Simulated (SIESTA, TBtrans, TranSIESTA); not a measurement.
# Green-function transport: 5 atomic layers of Ge(001), Ge-terminated, between Au(100) leads (relaxed at zero bias, lead layers held), part 2 of 2

Aim: how much does the transmission of 5 atomic layers of Ge(001), Ge-terminated, between Au(100) leads (relaxed at zero bias, lead layers held) hang on the level of theory, and what does each level cost? The current runs along the third cell vector; the first and last atoms are layers of the leads.

SIESTA 5.4.2, TranSIESTA 5.4.2 and TBtrans 5.4.2; PBE, numerical atomic orbitals (DZP), PseudoDojo norm-conserving files converted to PSML; other levels are named step by step (the session's first sound run).

So far, transmission at the Fermi level: step 5 (T(E) at 0 V, case PBE, DZP) 0.632. Also open channels of the lead: step 5 1.92.

### 7. Transmission at zero bias, case functional LDA

This step: LDA, numerical atomic orbitals (DZP), PseudoDojo norm-conserving files converted to PSML; open system by non-equilibrium Green functions (TBtrans 5.4.2).

Input file TBT.fdf:

```
TS.Voltage 0 eV
%block TBT.k
  12 0 0 0.0
  0 12 0 0.0
  0 0 1 0.0
%endblock TBT.k
%block TBT.Contour.line
  from -1.02 eV to 1.02 eV
  delta 0.04 eV
  method mid-rule
%endblock TBT.Contour.line
TBT.T.Bulk true
TBT.DOS.Gf true
TBT.T.Eig 0
TBT.Elecs.Eta 0.0001 eV
%include DEV.fdf
```

Run with:

```bash
$ OMP_NUM_THREADS=1 mpirun -n 4 tbtrans TBT.fdf > lda.tbt0.out
```

Run time: 6.5 min. Hardware: 4 MPI ranks of Arm Neoverse V1, shared host; peak memory 0.22 GiB.

One spin. The transmission by energy, zero at the Fermi level:

```
energy (eV)  transmission
     -1.000         0.550
     -0.920         0.603
     -0.880         0.590
     -0.800         0.590
     -0.720         0.536
     -0.640         0.535
     -0.600         0.560
     -0.520         0.598
     -0.440         0.622
     -0.360         0.641
     -0.320         0.653
     -0.240         0.662
     -0.160         0.619
     -0.120         0.650
     -0.040         0.655
      0.000         0.651
      0.040         0.648
      0.120         0.644
      0.160         0.657
      0.240         0.673
      0.320         0.705
      0.360         0.707
      0.440         0.695
      0.520         0.729
      0.600         0.749
      0.640         0.757
      0.720         0.768
      0.800         0.780
      0.880         0.780
      0.920         0.779
      1.000         0.753
```

The conductance is 0.651 G0, 3.2 % over that of the case PBE, DZP. Per area that is a resistance of 0.00345 Ω µm², or 2.27 fΩ m² once the contact resistance of the lead's 1.908 channels (thermal mean) is taken off.

### 8. Self-consistent junction, 0 V, case basis TZP

This step: PBE, numerical atomic orbitals (TZP), PseudoDojo norm-conserving files converted to PSML; open system by non-equilibrium Green functions (TranSIESTA 5.4.2).

Changed here: basis TZP. A smaller basis is cheaper as a rule and a larger one more complete; the conductance shows what that is worth. The electrode was run again at this level first.

Input file DEV.fdf:

```
SystemLabel DEV
NumberOfAtoms 31
NumberOfSpecies 2
%block ChemicalSpeciesLabel
  1 79 Au
  2 32 Ge
%endblock ChemicalSpeciesLabel
LatticeConstant 1.0 Ang
%block LatticeVectors
  4.170000 0.000000 0.000000
  0.000000 4.170000 0.000000
  0.000000 0.000000 33.895206
%endblock LatticeVectors
AtomicCoordinatesFormat Ang
%block AtomicCoordinatesAndAtomicSpecies
  0.000000 0.000000 1.042500 1
  2.085000 2.085000 1.042500 1
  2.085000 0.000000 3.127500 1
  0.000000 2.085000 3.127500 1
  0.000000 0.000000 5.212500 1
  2.085000 2.085000 5.212500 1
  2.085000 0.000000 7.297500 1
  0.000000 2.085000 7.297500 1
  -0.000000 -0.000000 9.309218 1
  2.085000 2.085000 9.289566 1
  2.085000 0.000000 11.233937 1
  -0.000000 2.085000 11.454477 1
  0.000000 0.000000 13.006422 2
  2.085000 -0.000000 14.480482 2
  2.085000 2.085000 15.906889 2
  0.000000 2.085000 17.335949 2
  0.000000 0.000000 18.818758 2
  2.085000 0.000000 20.378970 1
  -0.000000 2.085000 20.611392 1
  0.000000 0.000000 22.548599 1
  2.085000 2.085000 22.572477 1
  2.085000 -0.000000 24.578818 1
  -0.000000 2.085000 24.578402 1
  0.000000 0.000000 26.597706 1
  2.085000 2.085000 26.597706 1
  2.085000 0.000000 28.682706 1
  0.000000 2.085000 28.682706 1
  0.000000 0.000000 30.767706 1
  2.085000 2.085000 30.767706 1
  2.085000 0.000000 32.852706 1
  0.000000 2.085000 32.852706 1
%endblock AtomicCoordinatesAndAtomicSpecies
XC.Functional GGA
XC.Authors PBE
PAO.BasisSize TZP
PAO.EnergyShift 0.01 Ry
PAO.SplitNorm 0.15
Mesh.Cutoff 300 Ry
ElectronicTemperature 300 K
Spin non-polarized
MaxSCFIterations 200
SCF.MustConverge true
SCF.DM.Tolerance 0.002
SCF.H.Tolerance 0.03 eV
TS.SCF.DM.Tolerance 0.0001
TS.SCF.H.Tolerance 2.205e-04 Ry
SCF.Mixer.Method Pulay
SCF.Mixer.Weight 0.05
SCF.Mixer.History 10
WriteMullikenPop 1
%block kgrid.MonkhorstPack
  6 0 0 0.0
  0 6 0 0.0
  0 0 2 0.0
%endblock kgrid.MonkhorstPack
%block TS.Elecs
  Left
  Right
%endblock TS.Elecs
%block TS.Elec.Left
  HS ELEC.TSHS
  DM-init bulk
  chemical-potential Left
  semi-inf-direction -A3
  electrode-position 1
  bulk true
  Eta 0.0001 eV
  Out-of-core true
  tbt.Out-of-core false
%endblock TS.Elec.Left
%block TS.Elec.Right
  HS ELEC.TSHS
  DM-init bulk
  chemical-potential Right
  semi-inf-direction +A3
  electrode-position end -1
  bulk true
  Eta 0.0001 eV
  Out-of-core true
  tbt.Out-of-core false
%endblock TS.Elec.Right
%block TS.ChemPots
  Left
  Right
%endblock TS.ChemPots
%block TS.ChemPot.Left
  mu V/2
  contour.eq
    begin
      C-Left
      T-Left
    end
%endblock TS.ChemPot.Left
%block TS.Contour.C-Left
  part circle
  from -130.0 eV + V/2 to -10 kT + V/2
  points 40
  method g-legendre
%endblock TS.Contour.C-Left
%block TS.Contour.T-Left
  part tail
  from prev to inf
  points 10
  method g-fermi
%endblock TS.Contour.T-Left
%block TS.ChemPot.Right
  mu -V/2
  contour.eq
    begin
      C-Right
      T-Right
    end
%endblock TS.ChemPot.Right
%block TS.Contour.C-Right
  part circle
  from -130.0 eV - V/2 to -10 kT - V/2
  points 40
  method g-legendre
%endblock TS.Contour.C-Right
%block TS.Contour.T-Right
  part tail
  from prev to inf
  points 10
  method g-fermi
%endblock TS.Contour.T-Right
TS.Elecs.Neglect.Principal true
TS.Contours.Eq.Pole 2.5 eV
%block TS.Contours.nEq
  neq
%endblock TS.Contours.nEq
%block TS.Contour.nEq.neq
  part line
  from -|V|/2 - 5 kT to |V|/2 + 5 kT
  delta 0.02 eV
  method mid-rule
%endblock TS.Contour.nEq.neq
Diag.ParallelOverK true
SaveElectrostaticPotential true
DM.UseSaveDM true
SolutionMethod transiesta
TS.Voltage 0 eV
TS.SCF.dQ.Converge false
TS.Contours.nEq.Eta 0.005 eV
```

Run with:

```bash
$ OMP_NUM_THREADS=1 mpirun -n 4 siesta DEV.fdf > tzp.scf0.out
```

Run time: 17 min. Hardware: 4 MPI ranks; peak memory 1.5 GiB.

The open region is not held to a fixed charge; it ends 0.055 electron over neutrality, which can shift levels.

### 9. T(E) at 0 V, case basis TZP

This step: PBE, numerical atomic orbitals (TZP), PseudoDojo norm-conserving files converted to PSML; open system by non-equilibrium Green functions (TBtrans 5.4.2).

TBT.fdf is that of step 7.

Run with:

```bash
$ OMP_NUM_THREADS=1 mpirun -n 4 tbtrans TBT.fdf > tzp.tbt0.out
```

Run time: 14 min. Hardware: 4 MPI ranks; peak memory 0.26 GiB.

One spin. The transmission by energy, zero at the Fermi level:

energy (eV), transmission and a bar from the least value:
```
   -1.000      0.562 ######
   -0.920      0.599 ##########
   -0.880      0.581 ########
   -0.800      0.569 #######
   -0.720      0.511 
   -0.640      0.531 ##
   -0.600      0.554 #####
   -0.520      0.591 #########
   -0.440      0.616 ############
   -0.360      0.638 ###############
   -0.320      0.647 ################
   -0.280      0.670 ##################
   -0.240      0.653 ################
   -0.160      0.606 ###########
   -0.120      0.640 ###############
   -0.040      0.643 ###############
    0.000      0.639 ###############
    0.040      0.635 ##############
    0.120      0.636 ##############
    0.160      0.647 ################
    0.240      0.666 ##################
    0.320      0.695 #####################
    0.360      0.695 #####################
    0.440      0.691 #####################
    0.520      0.722 ########################
    0.600      0.740 ##########################
    0.640      0.747 ###########################
    0.720      0.760 #############################
    0.800      0.773 ##############################
    0.880      0.770 ##############################
    0.920      0.767 #############################
    1.000      0.743 ###########################
```

The conductance is 0.639 G0, 1.3 % over that of the case PBE, DZP. Per area that is a resistance of 0.00351 Ω µm², or 2.34 fΩ m² once the contact resistance of the lead's 1.917 channels (thermal mean) is taken off.

### 10. Self-consistent junction, 0 V, case two zetas on s and p semicore shells

This step: PBE, numerical atomic orbitals (DZP), PseudoDojo norm-conserving files converted to PSML; open system by non-equilibrium Green functions (TranSIESTA 5.4.2).

Changed here: two zetas on s and p semicore shells. A second zeta on the semicore shells lowers the energy and can shift d bands. The electrode was run again at this level first.

DEV.fdf: that of step 8 with these lines changed.

```diff
@@ -49,3 +49,3 @@
 XC.Authors PBE
-PAO.BasisSize TZP
+PAO.BasisSize DZP
 PAO.EnergyShift 0.01 Ry
@@ -65,2 +65,13 @@
 WriteMullikenPop 1
+%block PAO.Basis
+Au 4
+  n=5 0 2
+    0.0 0.0
+  n=6 0 2 P 1
+    0.0 0.0
+  n=5 1 2
+    0.0 0.0
+  n=5 2 2
+    0.0 0.0
+%endblock PAO.Basis
 %block kgrid.MonkhorstPack
```

Run with:

```bash
$ OMP_NUM_THREADS=1 mpirun -n 4 siesta DEV.fdf > semicore.scf0.out
```

It took 12 min on 4 MPI ranks; peak memory 1.3 GiB.

The open region is not held to a fixed charge; it ends 0.064 electron over neutrality, which can shift levels.

### 11. T(E) at 0 V, case two zetas on s and p semicore shells

This step: PBE, numerical atomic orbitals (DZP), PseudoDojo norm-conserving files converted to PSML; open system by non-equilibrium Green functions (TBtrans 5.4.2).

TBT.fdf is that of step 9.

Run with:

```bash
$ OMP_NUM_THREADS=1 mpirun -n 4 tbtrans TBT.fdf > semicore.tbt0.out
```

Elapsed: 11 min, on 4 MPI ranks; peak memory 0.23 GiB.

One spin. Table of transmission by energy, zero at the Fermi level:

```
energy (eV)  transmission
     -1.000         0.554
     -0.960         0.572
     -0.920         0.588
     -0.880         0.579
     -0.840         0.576
     -0.800         0.571
     -0.720         0.517
     -0.680         0.506
     -0.640         0.521
     -0.560         0.563
     -0.520         0.583
     -0.440         0.607
     -0.400         0.618
     -0.360         0.629
     -0.280         0.646
     -0.240         0.652
     -0.200         0.630
     -0.120         0.627
     -0.080         0.636
     -0.040         0.636
      0.000         0.634
      0.040         0.627
      0.080         0.624
      0.120         0.625
      0.200         0.645
      0.240         0.658
      0.280         0.676
      0.360         0.693
      0.400         0.686
      0.440         0.682
      0.520         0.692
      0.560         0.728
      0.640         0.742
      0.680         0.751
      0.720         0.755
      0.800         0.771
      0.840         0.772
      0.880         0.772
      0.960         0.762
      1.000         0.744
```

The conductance is 0.632 G0, within 0.5 % of that of the case PBE, DZP. Per area that is a resistance of 0.00355 Ω µm², or 2.37 fΩ m² once the contact resistance of the lead's 1.905 channels (thermal mean) is taken off.

### 12. The junction at zero bias, case basis SZP

This step: PBE, numerical atomic orbitals (SZP), PseudoDojo norm-conserving files converted to PSML; open system by non-equilibrium Green functions (TranSIESTA 5.4.2).

Changed here: basis SZP. A smaller basis is cheaper as a rule and a larger one more complete; the conductance shows what that is worth. The electrode was run again at this level first.

DEV.fdf: that of step 10 with these lines changed.

```diff
@@ -49,3 +49,3 @@
 XC.Authors PBE
-PAO.BasisSize DZP
+PAO.BasisSize SZP
 PAO.EnergyShift 0.01 Ry
@@ -65,13 +65,2 @@
 WriteMullikenPop 1
-%block PAO.Basis
-Au 4
-  n=5 0 2
-    0.0 0.0
-  n=6 0 2 P 1
-    0.0 0.0
-  n=5 1 2
-    0.0 0.0
-  n=5 2 2
-    0.0 0.0
-%endblock PAO.Basis
 %block kgrid.MonkhorstPack
```

Run with:

```bash
$ OMP_NUM_THREADS=1 mpirun -n 4 siesta DEV.fdf > szp.scf0.out
```

The job ended after 2.8 min (4 MPI ranks; peak memory 1.1 GiB).

The open region is not held to a fixed charge; it ends 0.050 electron over neutrality, which can shift levels. The largest force on an atom between the electrode layers and over 3 Å from them is 0.48 eV/Å.

### 13. Transmission at zero bias, case basis SZP

This step: PBE, numerical atomic orbitals (SZP), PseudoDojo norm-conserving files converted to PSML; open system by non-equilibrium Green functions (TBtrans 5.4.2).

TBT.fdf is that of step 11.

Run with:

```bash
$ OMP_NUM_THREADS=1 mpirun -n 4 tbtrans TBT.fdf > szp.tbt0.out
```

Elapsed: 2.2 min, on 4 MPI ranks; peak memory 0.2 GiB.

One spin. Table of transmission by energy, zero at the Fermi level:

energy (eV), transmission and a bar from the least value:
```
   -1.000      0.581 #########
   -0.960      0.572 ########
   -0.880      0.579 #########
   -0.840      0.550 ######
   -0.800      0.516 #
   -0.720      0.504 
   -0.680      0.522 ##
   -0.640      0.539 ####
   -0.560      0.570 ########
   -0.520      0.581 #########
   -0.440      0.608 #############
   -0.400      0.629 ###############
   -0.360      0.645 #################
   -0.320      0.649 #################
   -0.280      0.648 #################
   -0.240      0.631 ###############
   -0.200      0.621 ##############
   -0.120      0.632 ###############
   -0.080      0.634 ################
   -0.040      0.632 ###############
    0.000      0.625 ###############
    0.040      0.623 ##############
    0.080      0.626 ###############
    0.120      0.640 ################
    0.200      0.657 ##################
    0.240      0.672 ####################
    0.280      0.686 ######################
    0.360      0.671 ####################
    0.400      0.666 ####################
    0.440      0.672 ####################
    0.520      0.710 #########################
    0.560      0.710 #########################
    0.640      0.724 ###########################
    0.680      0.732 ###########################
    0.720      0.734 ############################
    0.800      0.744 #############################
    0.840      0.750 ##############################
    0.880      0.753 ##############################
    0.960      0.724 ##########################
    1.000      0.699 #######################
```

The conductance is 0.627 G0, 0.51 % under that of the case PBE, DZP. Per area that is a resistance of 0.00358 Ω µm², or 2.39 fΩ m² once the contact resistance of the lead's 1.885 channels (thermal mean) is taken off.

### 14. The ladder of levels

This step: transmission of one junction over levels of basis, functional and code, with cost (SIESTA post-processed).

The levels are set side by side. They share one geometry, unless a row names other leads, so they differ by the settings that each row names.

Times from shared hosts. Ladder, by row:

```
                               level  program  T at E_F, sum over listed spins  conductance (G0)  r.m.s. of T(E) from the first row  core-minutes, all zero-bias steps
                            PBE, DZP  TBtrans                            0.632            0.6304                                  0                              58.56
                      functional LDA  TBtrans                           0.6513            0.6506                            0.01647                              54.81
                           basis TZP  TBtrans                           0.6395            0.6388                           0.008687                              129.1
two zetas on s and p semicore shells  TBtrans                           0.6339            0.6321                           0.005681                               93.2
                           basis SZP  TBtrans                           0.6247            0.6272                            0.01885                              20.24
```

1e-10 stands for smaller values and for energies where a level's lead has no channel. The transmission by energy, zero at the Fermi level:

```
energy (eV)  PBE, DZP  functional LDA  basis TZP  two zetas on s and p semicore shells  basis SZP
     -1.000     0.567           0.550      0.562                                 0.554      0.581
     -0.920     0.590           0.603      0.599                                 0.588      0.571
     -0.840     0.576           0.588      0.577                                 0.576      0.550
     -0.720     0.511           0.536      0.511                                 0.517      0.504
     -0.560     0.564           0.579      0.574                                 0.563      0.570
     -0.440     0.603           0.622      0.616                                 0.607      0.608
     -0.280     0.667           0.655      0.670                                 0.646      0.648
     -0.160     0.616           0.619      0.606                                 0.610      0.613
      0.000     0.632           0.651      0.639                                 0.634      0.625
      0.160     0.643           0.657      0.647                                 0.639      0.647
      0.280     0.679           0.689      0.683                                 0.676      0.686
      0.440     0.689           0.695      0.691                                 0.682      0.672
      0.560     0.729           0.744      0.735                                 0.728      0.710
      0.720     0.754           0.768      0.760                                 0.755      0.734
      0.800     0.770           0.780      0.773                                 0.771      0.744
      0.840     0.770           0.779      0.771                                 0.772      0.750
      1.000     0.741           0.753      0.743                                 0.744      0.699
```

### 15. Self-consistent junction, 0 V: eta = 0.01

This step: PBE, numerical atomic orbitals (DZP), PseudoDojo norm-conserving files converted to PSML; open system by non-equilibrium Green functions (TranSIESTA 5.4.2).

Changed here: eta 0.01 eV. The broadening keeps the self-energies finite; too much of it smears T(E).

DEV.fdf: that of step 12 with these lines changed.

```diff
@@ -49,3 +49,3 @@
 XC.Authors PBE
-PAO.BasisSize SZP
+PAO.BasisSize DZP
 PAO.EnergyShift 0.01 Ry
@@ -81,3 +81,3 @@
   bulk true
-  Eta 0.0001 eV
+  Eta 0.01 eV
   Out-of-core true
@@ -92,3 +92,3 @@
   bulk true
-  Eta 0.0001 eV
+  Eta 0.01 eV
   Out-of-core true
```

Run with:

```bash
$ OMP_NUM_THREADS=1 mpirun -n 4 siesta DEV.fdf > dzp.v0.scf0.out
```

Wall time 7.7 min (4 MPI ranks); peak memory 1.2 GiB.

The open region is not held to a fixed charge; it ends 0.062 electron over neutrality, which can shift levels.

### 16. T(E) at 0 V: eta = 0.01

This step: PBE, numerical atomic orbitals (DZP), PseudoDojo norm-conserving files converted to PSML; open system by non-equilibrium Green functions (TBtrans 5.4.2).

TBT.fdf: that of step 13 with these lines changed.

```diff
@@ -14,3 +14,3 @@
 TBT.T.Eig 0
-TBT.Elecs.Eta 0.0001 eV
+TBT.Elecs.Eta 0.01 eV
 %include DEV.fdf
```

Run with:

```bash
$ OMP_NUM_THREADS=1 mpirun -n 4 tbtrans TBT.fdf > dzp.v0.tbt0.out
```

Run time: 4.4 min. Hardware: 4 MPI ranks; peak memory 0.22 GiB.

One spin. Transmission against energy, zero at the Fermi level:

energy (eV), transmission and a bar from the least value:
```
   -1.000      0.561 ######
   -0.920      0.585 #########
   -0.800      0.562 ######
   -0.720      0.510 
   -0.600      0.543 ####
   -0.520      0.578 ########
   -0.440      0.601 ###########
   -0.320      0.640 ###############
   -0.280      0.655 #################
   -0.240      0.648 ################
   -0.160      0.616 ############
   -0.040      0.629 ##############
    0.000      0.627 ##############
    0.040      0.624 ##############
    0.160      0.637 ###############
    0.240      0.657 #################
    0.320      0.687 #####################
    0.440      0.682 ####################
    0.520      0.691 #####################
    0.600      0.731 ##########################
    0.720      0.749 ############################
    0.800      0.762 ##############################
    0.840      0.764 ##############################
    0.920      0.761 ##############################
    1.000      0.735 ###########################
```

The conductance is 0.626 G0, 0.68 % under that of the case PBE, DZP. Per area that is a resistance of 0.00358 Ω µm², or 2.37 fΩ m² once the contact resistance of the lead's 1.843 channels (thermal mean) is taken off.

### 17. Summary of results

* conductance, PBE, DZP: 0.630 G₀
* conductance, functional LDA: 0.651 G₀
* conductance, basis TZP: 0.639 G₀
* conductance, two zetas on s and p semicore shells: 0.632 G₀
* conductance, basis SZP: 0.627 G₀
* conductance, eta 0.01 eV, no harm here: 0.626 G₀
* largest force component left on a free atom in the relaxation shown, at its settings: 0.0356 eV/Å

**Reading.** The conductance is 0.630 G0 by PBE, DZP and spans 0.627 (basis SZP) to 0.651 G0 (functional LDA) over the 5 levels of the ladder counted here; side tests aren't counted. So the choice hardly matters here. In the case PBE, DZP the junction passes 33 % of what the lead's channels allow. Among rungs that give a conductance the cost spans 20 to 129 core-minutes on shared hosts, where costs within about 30 % count as alike and the number of cycles enters too; among the ladder's rungs the cheapest within 10 % of the conductance by PBE, DZP is basis SZP, a match at the Fermi level that need not hold over the whole curve. The transverse mesh and the energy step were not refined, so the conductance is not shown to be converged. TranSIESTA warns that the electrodes have fewer than the 20 k-points along the current that it recommends. The film is strained to the lead's lattice, with one termination and registry. Spin-orbit coupling is left out. Of the session's 20 records, 5 are not shown: repeated electrode runs and relaxations, cycles of the same form as earlier ones, some side tests of settings, or summaries that rest on unsound runs.

[Logs are printed without paths, hosts, clocks, repeated set-up lines and the standing remarks that a program may print on its own settings, such as how far it seeks lower states.]

[Hosts, paths, dates, database ids (printed as entryN), source tags and the programs' standing remarks are cut or masked in the printed files.]
